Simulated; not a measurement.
# Li2TeO (built on the sites of a database entry of LiO): from the cell to its phonons

How does Li2TeO (built on the sites of a database entry of LiO) vibrate, and is this structure a minimum?

Method: DFT PBEsol, scalar-relativistic, plane waves, norm-conserving pseudopotentials.

The structure was built from a prototype and need not be the compound's stable phase.

## (1) The structure

It takes space group P-6m2 (No. 187, hexagonal). The conventional cell has a = 3.519 Å, b = 3.519 Å, c = 8.592 Å, α = 90.00°, β = 90.00°, γ = 120.00°. Li has 6 O at 2.22 Å nearest. Nearest to Li lie 6 Te at 2.22 Å. Nearest to Li lie 3 O at 2.39 Å and 3 Te at 2.39 Å. Nearest to Te lie 1 Te at 1.79 Å and 6 Li at 2.22 to 2.39 Å. O has 1 O at 1.79 Å and 6 Li at 2.22 to 2.39 Å nearest. Farther neighbours and most contacts between anions are not listed.

## (2) Coarse relaxation

The start is far from rest, so a relaxation with loose tolerances brings it close first.

Contents of input.yaml:

```yaml
crystal:
  lattice:
    - [3.51948, 0.0, 0.0]
    - [-1.75974, 3.04796, 0.0]
    - [0.0, 0.0, 8.5918]
  atoms:
    - { symbol: Li, position: [0.3333333333, 0.6666666667, 0.25] }
    - { symbol: Li, position: [0.6666666667, 0.3333333333, 0.75] }
    - { symbol: Li, position: [0.0, 0.0, 0.0] }
    - { symbol: Li, position: [0.0, 0.0, 0.5] }
    - { symbol: Te, position: [0.3333333333, 0.6666666667, 0.8539] }
    - { symbol: O, position: [0.6666666667, 0.3333333333, 0.3539] }
    - { symbol: Te, position: [0.3333333333, 0.6666666667, 0.6461] }
    - { symbol: O, position: [0.6666666667, 0.3333333333, 0.1461] }
kpoints:
  mp_grid: { grid: [6, 6, 4] }
hamiltonian:
  xc: pbesol
  pseudopotentials: { kind: nc }
scf:
  occupations: { method: gaussian, width: 0.1 }
output:
  forces: true
  stress: true
  eigenvalues: true
relax:
  adjacent_minimum: "off"
  f_tol: 0.05
  max_steps: 80
  cell: { stress_tol: 0.5 }
```

Run with:

```bash
$ dft run input.yaml --threads 8 --pin off --max-ram 14336MiB --backend cpu --events-out ev --progress --plain --runs-dir out
```

Numbers of over 12 decimals in the logs are rounded to 6 here.

What it wrote:

```text
The last accepted step is kept in <dir> (removed where the run ends without a failure and the disk answers)
Engine: dft, aarch64-unknown-linux-gnu
Pseudopotentials: kind: nc
Pseudopotential: Li, nc, valence charge 3, recommended cutoff 1006.821291 eV (normal), Li.nc.paw (PseudoDojo's, or run here from an input of PseudoDojo's: the run reads no file of this project's for it)
[...]
- [0.0, 0.0, 12.088397]
  atoms:
    - { symbol: Li, position: [0.333333, 0.666667, 0.25] }
    - { symbol: Li, position: [0.666667, 0.333333, 0.75] }
    - { symbol: Li, position: [0, 0, 0.100967] }
    - { symbol: Li, position: [0, 0, 0.399033] }
    - { symbol: Te, position: [0.333333, 0.666667, 0.925450] }
    - { symbol: O, position: [0.666667, 0.333333, 0.314700] }
    - { symbol: Te, position: [0.333333, 0.666667, 0.574550] }
    - { symbol: O, position: [0.666667, 0.333333, 0.185300] }
[key lines of the parts left out:]
SCF converged after 5 iterations
Free energy (F): -7372.311554 eV
Fermi energy:    8.018528 eV
P = ⅓ Tr σ = 0.0652 GPa (0.652 kbar)
```

The job ended after 72 s (8 threads of Arm Neoverse V2, shared host; peak memory 1.2 GiB).

Relaxation path:

```tsv
step	energy less that of the first step (eV)	largest force component (eV/Å)	pressure (GPa)	volume (Å³)
1	0.0000	62.8654	88.55	92.17
2	-14.4876	13.2584	39.76	94.52
3	-17.3941	7.2529	22.70	102.99
4	-19.7696	3.2390	11.01	111.15
5	-20.4548	4.3137	5.51	122.46
6	-20.8630	0.6590	-0.15	125.80
7	-20.9028	0.5608	0.02	124.76
8	-21.0393	0.4269	-0.17	122.73
9	-21.1450	0.4843	-0.26	121.10
10	-21.5731	0.9340	-0.13	115.23
11	-21.9661	0.7970	0.57	108.06
12	-21.6657	1.2643	6.27	101.07
13	-22.0504	0.1135	0.09	107.66
14	-22.0534	0.0835	0.04	108.45
15	-22.0544	0.0237	-0.08	108.48
16*	-22.4108	0.2530	4.76	108.48
17	-22.6590	0.1556	1.31	114.30
18	-22.7916	0.2114	1.07	115.89
19	-22.8215	0.0618	0.07	117.95
20	-22.8220	0.0151	0.01	118.25
21*	-22.8276	0.0049	0.07	118.25
```

Relaxation steps marked * repeat the geometry before them on a plane-wave basis chosen anew for their cell, so energy and pressure can jump there. Relaxation step 12 was tried and not accepted.

Forces are held to the 12 operations that the run works with; a distortion that breaks them can't arise in this run.

```tsv
cell as run	before	after	change
a (Å)	3.519	3.361	-4.5 %
b (Å)	3.519	3.361	-4.5 %
c (Å)	8.592	12.088	+40.7 %
volume (Å³/atom)	11.52	14.78	+28.3 %
```

The atoms that moved most (Å, as changes of fractional coordinates times the final cell):

```tsv
atom	dx	dy	dz	length
Li3	0.000	0.000	1.221	1.221
Li4	0.000	0.000	-1.221	1.221
Te5	0.000	0.000	0.865	0.865
Te7	0.000	0.000	-0.865	0.865
O6	0.000	0.000	-0.474	0.474
O8	0.000	0.000	0.474	0.474
```

This step gave:

| Property | Result |
| --- | --- |
| pressure | 0.06522 GPa |
| volume per atom | 14.78 Å³ |
| gap on the k-mesh | 0 eV |

In this step the volume went from 11.52 to 14.78 Å³/atom.

## (3) Relaxation

Harmonic phonons are second derivatives at a point where the forces vanish, and they are wanted at zero stress, so atoms and cell are relaxed first.

Contents of input.yaml:

```yaml
crystal:
  lattice:
    - [3.3608561283, 0.0, 0.0]
    - [-1.6804280641, 2.9105867856, 0.0]
    - [0.0, 0.0, 12.0883969598]
  atoms:
    - { symbol: Li, position: [0.3333333333, 0.6666666667, 0.25] }
    - { symbol: Li, position: [0.6666666667, 0.3333333333, 0.75] }
    - { symbol: Li, position: [0.0, 0.0, 0.1009672492] }
    - { symbol: Li, position: [0.0, 0.0, 0.3990327508] }
    - { symbol: Te, position: [0.3333333333, 0.6666666667, 0.9254500215] }
    - { symbol: O, position: [0.6666666667, 0.3333333333, 0.3146996327] }
    - { symbol: Te, position: [0.3333333333, 0.6666666667, 0.5745499785] }
    - { symbol: O, position: [0.6666666667, 0.3333333333, 0.1853003673] }
kpoints:
  mp_grid: { grid: [12, 12, 4] }
hamiltonian:
  xc: pbesol
  pseudopotentials: { kind: nc }
scf:
  occupations: { method: gaussian, width: 0.1 }
output:
  forces: true
  stress: true
  eigenvalues: true
  write_density: true
  write_potential: true
  elf: true
  volumetric_format: npy
relax:
  adjacent_minimum: "off"
  f_tol: 0.005
  max_steps: 80
  cell: { stress_tol: 0.05 }
```

What it wrote:

```text
[...]
Crystal: 8 atoms, lattice volume = 118.249 Å³
Basis set: ecut = 1142.878222 eV, 10387 PW (Γ), exchange–correlation on 80×80×270 points (8 copies of the dense FFT grid, shifted against one another)
Bands: 36, of which v1, the nominal top of the filled ones, is band 28 counted from 1 (27 counted from 0)
Symmetry: 12 space group operations
[...]
k-points: 57 of 576 (time reversal used)
[...]
SCF iter   1: F=—  HF=-7375.974883 eV  |F-HF|=—  |Δ(HF+E_count)|=         —  Δρ=1.14e-1  dr2=3.19e1  ethr=3.10e-3  ⟨swp⟩=8.0  Hψ=9616  notcnv=0  defer=29
[...]
SCF iter  13: F=-7372.341448 eV  HF=-7372.341448 eV  |F-HF|=5.69e-9  |Δ(HF+E_count)|=   4.41e-9  Δρ=3.48e-6  dr2=1.04e-8  ethr=1.79e-10  ⟨swp⟩=18.0  Hψ=15836  notcnv=0
SCF 1 converged in 13 iterations: F = -7372.341448 eV  dr2 = 1.04e-8
relax step   1: F+E_penalty+E_count = -7372.34144830 eV  Δ(F+E_penalty+E_count) = +0.000e0 eV  max|allowed force component| = 3.881e-2 eV/Å  Δτ_max = 0.0000 Å  P = -0.007 GPa  Ω = 118.249 Å³  (13 SCF iters, dr2 threshold 1.00e-7 eV, accepted)
Crystal: 8 atoms, lattice volume = 118.226 Å³
[...]
SCF iter   9: F=-7372.341397 eV  HF=-7372.341397 eV  |F-HF|=4.51e-10  |Δ(HF+E_count)|=   1.32e-8  Δρ=1.71e-6  dr2=3.99e-9  ethr=1.68e-10  ⟨swp⟩=10.1  Hψ=13286  notcnv=0
SCF 2 converged in 9 iterations: F = -7372.341397 eV  dr2 = 3.99e-9
relax step   2: F+E_penalty+E_count = -7372.34139651 eV  Δ(F+E_penalty+E_count) = +5.179e-5 eV  max|allowed force component| = 3.270e-2 eV/Å  Δτ_max = 0.0103 Å  P = +0.014 GPa  Ω = 118.226 Å³  energy of the carried Pulay correction = +3.830e-6 eV  (9 SCF iters, dr2 threshold 9.41e-8 eV, rejected (line search))
Crystal: 8 atoms, lattice volume = 118.269 Å³
Basis set: ecut = 1142.878222 eV, 10411 PW (Γ), exchange–correlation on 80×80×270 points (8 copies of the dense FFT grid, shifted against one another)
[...]
SCF iter  10: F=-7372.341606 eV  HF=-7372.341606 eV  |F-HF|=5.46e-12  |Δ(HF+E_count)|=  2.12e-10  Δρ=2.17e-7  dr2=6.37e-11  ethr=1.00e-12  ⟨swp⟩=5.4  Hψ=10363  notcnv=0
the search or the solves at the SCF's close seem to have found levels that the self-consistency loop had missed (the run counts 1). By its estimate they hold under 1e-12 electrons; where the run keeps them, the occupations were computed again with them
SCF 3 converged in 10 iterations: F = -7372.341606 eV  dr2 = 6.37e-11
relax step   3: F+E_penalty+E_count = -7372.34160584 eV  Δ(F+E_penalty+E_count) = -1.575e-4 eV  max|allowed force component| = 2.369e-2 eV/Å  Δτ_max = 0.0042 Å  P = +0.007 GPa  Ω = 118.269 Å³  energy of the carried Pulay correction = -3.224e-6 eV  (10 SCF iters, accepted)
[...]
relax step   4: F+E_penalty+E_count = -7372.34163463 eV  Δ(F+E_penalty+E_count) = -2.879e-5 eV  max|allowed force component| = 2.017e-2 eV/Å  Δτ_max = 0.0021 Å  P = +0.044 GPa  Ω = 118.284 Å³  energy of the carried Pulay correction = -5.642e-6 eV  (8 SCF iters, dr2 threshold 3.51e-8 eV, accepted)
[...]
relax step   5: F+E_penalty+E_count = -7372.34163100 eV  Δ(F+E_penalty+E_count) = +3.629e-6 eV  max|allowed force component| = 3.575e-3 eV/Å  Δτ_max = 0.0014 Å  P = -0.025 GPa  Ω = 118.401 Å³  energy of the carried Pulay correction = -2.462e-5 eV  (7 SCF iters, dr2 threshold 2.54e-8 eV, accepted)
[...]
SCF iter   1: F=—  HF=-7372.341517 eV  |F-HF|=—  |Δ(HF+E_count)|=         —  Δρ=3.06e-6  dr2=6.85e-9  ethr=1.57e-7  ⟨swp⟩=3.2  Hψ=15230  notcnv=0
eigensolver tolerance schedule: the retry pair's looser diagonalisation over-reported the residual by 12829.74 of it (diagonalisation noise at 1.85 of the residual, at the tolerance the schedule requests for it); recorded, not acted on — ethr = c·dr2/N_el stays at c = 1.0e-1
[...]
SCF iter   2: F=—  HF=-7372.341656 eV  |F-HF|=—  |Δ(HF+E_count)|=   1.39e-4  Δρ=1.69e-6  dr2=3.40e-9  ethr=1.22e-11  ⟨swp⟩=4.0  Hψ=5417  notcnv=0
[...]
SCF iter   5: F=-7372.341656 eV  HF=-7372.341656 eV  |F-HF|=4.37e-11  |Δ(HF+E_count)|=  4.18e-11  Δρ=2.76e-7  dr2=7.16e-11  ethr=1.00e-12  ⟨swp⟩=7.1  Hψ=10949  notcnv=0
SCF 6 converged in 5 iterations: F = -7372.341656 eV  dr2 = 7.16e-11
relax step   6: F+E_penalty+E_count = -7372.34165644 eV  Δ(F+E_penalty+E_count) = -2.544e-5 eV  max|allowed force component| = 3.563e-3 eV/Å  Δτ_max = 0.0000 Å  P = -0.025 GPa  Ω = 118.401 Å³  stress off target by 3.08e-2 GPa  SCF on the basis re-selected at this cell (its energy is not comparable with the rows above)  (5 SCF iters)
[...]
SCF converged after 5 iterations
Free energy (F): -7372.341656 eV
[...]
Internal energy: -7372.334267 eV  (E = F + TS)
E sigma→0 (E₀):  -7372.337962 eV
Entropy (-TS):   -0.007389 eV (-0.924 meV/atom)
Fermi energy:    8.160945 eV
[...]
--- Forces (eV/Å), atoms counted from 1 ---
  atom   1  Li     0.00000000     0.00000000     0.00000000
  atom   2  Li     0.00000000     0.00000000     0.00000000
  atom   3  Li    -0.00000000    -0.00000000     0.00356330
  atom   4  Li    -0.00000000    -0.00000000    -0.00356330
  atom   5  Te    -0.00000000     0.00000000    -0.00044321
  atom   6  O      0.00000000     0.00000000    -0.00354559
  atom   7  Te    -0.00000000    -0.00000000     0.00044321
  atom   8  O      0.00000000     0.00000000     0.00354559
  max |Σ_I F_I| component: 6.48e-17 eV/Å
--- Stress (GPa, compression-positive) ---
       -0.030790       0.000000       0.000000
       -0.000000      -0.030790       0.000000
        0.000000       0.000000      -0.012581
  P = ⅓ Tr σ = -0.0247 GPa (-0.247 kbar)
--- Band table (eV; the first three rows and the last of 57) ---
  k-point 0: bands = [... 24 lower, 5.4713, 8.9000, 10.0601, 10.5055, 10.5055, 10.6820, 10.6820, 11.2799, ... 4 higher]
  k-point 1: bands = [... 24 lower, 5.4713, 8.6428, 10.2812, 10.5067, 10.5067, 10.6807, 10.6807, 11.2252, ... 4 higher]
  k-point 2: bands = [... 24 lower, 5.4713, 8.4375, 10.4487, 10.5079, 10.5079, 10.6793, 10.6793, 11.1718, ... 4 higher]
  k-point 56: bands = [... 24 lower, 3.9703, 4.0173, 4.6589, 5.8259, 6.8333, 8.6781, 10.1897, 12.2172, ... 4 higher]
--- Relaxed structure (5 steps of the walk, 4 accepted, 1 SCFs on fresh bases) ---
[...]
cell:  # Å, volume = 118.4006 Å³
    - [3.361776, -2.8875505397780324e-11, 0.0]
    - [-1.680888, 2.911383, 0.0]
    - [0.0, 0.0, 12.097225]
  atoms:
    - { symbol: Li, position: [0.333333, 0.666667, 0.250000] }
    - { symbol: Li, position: [0.666667, 0.333333, 0.750000] }
    - { symbol: Li, position: [0, 0, 0.100484] }
    - { symbol: Li, position: [0, 0, 0.399516] }
    - { symbol: Te, position: [0.333333, 0.666667, 0.925076] }
    - { symbol: O, position: [0.666667, 0.333333, 0.314471] }
    - { symbol: Te, position: [0.333333, 0.666667, 0.574924] }
    - { symbol: O, position: [0.666667, 0.333333, 0.185529] }
```

Run time: 72 s. Hardware: 8 threads; peak memory 1.5 GiB.

The steps of the relaxation:

```tsv
step	energy less that of the first step (eV)	largest force component (eV/Å)	pressure (GPa)	volume (Å³)
1	0.0000	0.0388	-0.01	118.25
2	0.0001	0.0327	0.01	118.23
3	-0.0002	0.0237	0.01	118.27
4	-0.0002	0.0202	0.04	118.28
5	-0.0002	0.0036	-0.03	118.40
6*	-0.0002	0.0036	-0.02	118.40
```

Relaxation steps marked * repeat the geometry before them on a plane-wave basis chosen anew for their cell, so energy and pressure can jump there. Relaxation step 2 was tried and not accepted.

Forces are held to the 12 operations that the run works with; a distortion that breaks them can't arise in this run.

```tsv
conventional cell, symmetrised	before	after	change
a (Å)	3.361	3.362	+0.0 %
b (Å)	3.361	3.362	+0.0 %
c (Å)	12.088	12.097	+0.1 %
volume (Å³/atom)	14.78	14.80	+0.1 %
```

Numbers from this step:

* pressure: -0.02472 GPa
* volume per atom: 14.80 Å³

ELF in the ac plane at fractional y = 0.333, with atoms of Li and O within 0.2 Å of it. It is the smooth field of the valence electrons, not physical close to the nuclei.

Ten even steps from '_' (0.08 × 1e-1) to '@' (9.73 × 1e-1), each cell a mean:
```
**++++++++++++++--::........::==++
++====--====++++==--::....::--==++
++++++++++++++++==--::....::--==++
************++==--::........::--++
--==========--..____..::::..____::
__..........______**@@@@@@@@==____
..::::::::....____--##%%%%**::____
==++++++++++==--..__________..::--
**************++==::......::--==++
++========++++++==--::....::--==++
++========++++++==::......::--==++
************++==--::........::--++
==++++**++++==--::..________..::--
__..........______________________
..__________..::--============--::
==::______::++##%%%%##++++%%%%%%##
++::______--**##%%%%**..--##%%%%##
..__________..::--++++****++==--::
::________..--==******++++****++==
++::____..--**%%@@@@**..--##@@%%%%
--..______..==**######****####**++
______________....::::::::::......
::::------::::..________________..
++**********++==::....____....--==
```
Columns run along a (3.4 Å), rows up along c (12.1 Å). Atoms in or near the plane, at fractional coordinates: Li at (0.67, 0.75), O at (0.67, 0.31), O at (0.67, 0.19).

Electrostatic potential energy in the ac plane at fractional y = 0.333, with atoms of Li and O within 0.2 Å of it. With pseudopotentials it is smooth inside the atoms' cores, unlike the true potential.

Ten even steps from '_' (-31 eV) to '@' (11 eV), each cell a mean:
```
%%########%%%%@@@@@@@@@@@@@@@@@@@@
##**++++++**##%%@@@@@@@@@@@@@@@@%%
%%####**####%%%%@@@@@@@@@@@@@@@@%%
@@@@@@%%@@@@@@@@@@@@@@@@@@@@@@@@@@
@@@@@@@@@@@@@@@@%%%%########%%%%@@
@@@@@@@@@@@@@@%%##++--....--**##%%
@@@@@@@@@@@@@@%%##**==----++##%%%%
@@@@@@@@@@@@@@@@@@%%%%%%%%%%%%@@@@
%%%%%%%%%%%%@@@@@@@@@@@@@@@@@@@@@@
##********####%%@@@@@@@@@@@@@@@@%%
##****++**####%%@@@@@@@@@@@@@@@@%%
%%%%%%%%%%%%@@@@@@@@@@@@@@@@@@@@@@
@@@@@@@@@@@@@@@@@@@@@@@@@@@@@@@@@@
@@@@@@@@@@@@@@@@@@@@@@@@@@@@@@@@@@
@@@@%%%%@@@@@@@@@@@@@@%%%%@@@@@@@@
@@@@@@@@@@@@@@@@%%++::....--**%%@@
@@@@@@@@@@@@@@@@##::________==%%@@
@@@@%%%%%%@@@@@@%%##++====**%%@@@@
@@@@@@%%@@@@@@@@%%++::..::--**%%@@
@@@@@@@@@@@@@@@@##::________==%%@@
@@@@@@@@@@@@@@@@@@##++====**%%@@@@
@@@@%%%%@@@@@@@@@@@@@@@@@@@@@@@@@@
@@@@@@@@@@@@@@@@@@@@@@@@@@@@@@@@@@
@@@@@@@@@@@@@@@@@@@@@@@@@@@@@@@@@@
```
Columns run along a (3.4 Å; values clipped at the 3rd and 97th percentile), rows up along c (12.1 Å). Atoms in or near the plane, at fractional coordinates: Li at (0.67, 0.75), O at (0.67, 0.31), O at (0.67, 0.19).

Valence density in the ac plane at fractional y = 0.333, with atoms of Li and O within 0.2 Å of it. It is the smooth field of the valence electrons, not physical close to the nuclei.

Ten steps, logarithmic in the rise over the least value, from '0' (0.02 × 1e0 e/Å³) to '9' (9.30 × 1e0 e/Å³), each cell a mean:
```
33333322211111122
33444332211111223
33333332211111122
22222221111111111
11111111112332101
00000000148996300
00000000136885200
11111111111111111
22333222111111112
33444332211111222
33444332211111122
22333222111001112
11111111000000011
00000000000000000
00000011223333221
21001123567787643
20101123578888753
10000112456666432
10000123467777542
20101124579888753
10000112456666432
00000001112221111
01111100000000000
12222211100000111
```
Columns run along a (3.4 Å), rows up along c (12.1 Å). Atoms in or near the plane, at fractional coordinates: Li at (0.67, 0.75), O at (0.67, 0.31), O at (0.67, 0.19).

In this step the volume went from 14.78 to 14.80 Å³/atom.

## (4) Relaxing to small forces for the phonons

Phonons need a cell at rest on their own settings, so the relaxation is repeated with tight tolerances on forces and stress, using the mesh and the filling of the phonon run that follows.

Contents of input.yaml:

```yaml
crystal:
  lattice:
    - [3.3617755751, 0.0, 0.0]
    - [-1.6808877875, 2.9113830499, 0.0]
    - [0.0, 0.0, 12.0972254868]
  atoms:
    - { symbol: Li, position: [0.3333333333, 0.6666666667, 0.25] }
    - { symbol: Li, position: [0.6666666667, 0.3333333333, 0.75] }
    - { symbol: Li, position: [0.0, 0.0, 0.1004843262] }
    - { symbol: Li, position: [0.0, 0.0, 0.3995156738] }
    - { symbol: Te, position: [0.3333333333, 0.6666666667, 0.9250758329] }
    - { symbol: O, position: [0.6666666667, 0.3333333333, 0.3144705611] }
    - { symbol: Te, position: [0.3333333333, 0.6666666667, 0.5749241671] }
    - { symbol: O, position: [0.6666666667, 0.3333333333, 0.1855294389] }
kpoints:
  mp_grid: { grid: [12, 12, 4] }
hamiltonian:
  xc: pbesol
  pseudopotentials: { kind: nc }
scf:
  occupations: { method: methfessel_paxton, width: 0.15 }
output:
  forces: true
  stress: true
  eigenvalues: true
relax:
  adjacent_minimum: "off"
  f_tol: 0.001
  max_steps: 60
  cell: { stress_tol: 0.01 }
```

What it wrote:

```text
[...]
Crystal: 8 atoms, lattice volume = 118.401 Å³
Basis set: ecut = 1142.878222 eV, 10411 PW (Γ), exchange–correlation on 80×80×270 points (8 copies of the dense FFT grid, shifted against one another)
Bands: 36, of which v1, the nominal top of the filled ones, is band 28 counted from 1 (27 counted from 0)
Symmetry: 12 space group operations
[...]
- [0, 0, 12.096023]
  atoms:
    - { symbol: Li, position: [0.333333, 0.666667, 0.250000] }
    - { symbol: Li, position: [0.666667, 0.333333, 0.750000] }
    - { symbol: Li, position: [0, 0, 0.100516] }
    - { symbol: Li, position: [0, 0, 0.399484] }
    - { symbol: Te, position: [0.333333, 0.666667, 0.925077] }
    - { symbol: O, position: [0.666667, 0.333333, 0.314453] }
    - { symbol: Te, position: [0.333333, 0.666667, 0.574923] }
    - { symbol: O, position: [0.666667, 0.333333, 0.185547] }
[key lines of the parts left out:]
SCF converged after 6 iterations
Free energy (F): -7372.338558 eV
Fermi energy:    8.173082 eV
P = ⅓ Tr σ = 0.0016 GPa (0.016 kbar)
```

Elapsed: 56 s, on 8 threads; peak memory 1.5 GiB; 7.3 min of CPU time.

Little changed from the start: no atom moved by 0.005 Å and no cell edge by 0.1 %.

This step gave:

| Property | Result |
| --- | --- |
| pressure | 0.001591 GPa |
| volume per atom | 14.79 Å³ |

The largest force component left is 0.39 meV/Å and the pressure is 0.002 GPa, within the tolerances set. The cell now holds 14.79 Å³/atom.

[end of part 1 of 2]

[Logs are printed without paths, hosts, clocks, repeated set-up lines and the standing remarks that a program may print on its own settings, such as how far it seeks lower states.]

[Hosts, paths, dates, database ids (printed as entryN), source tags and the programs' standing remarks are cut or masked in the printed files.]
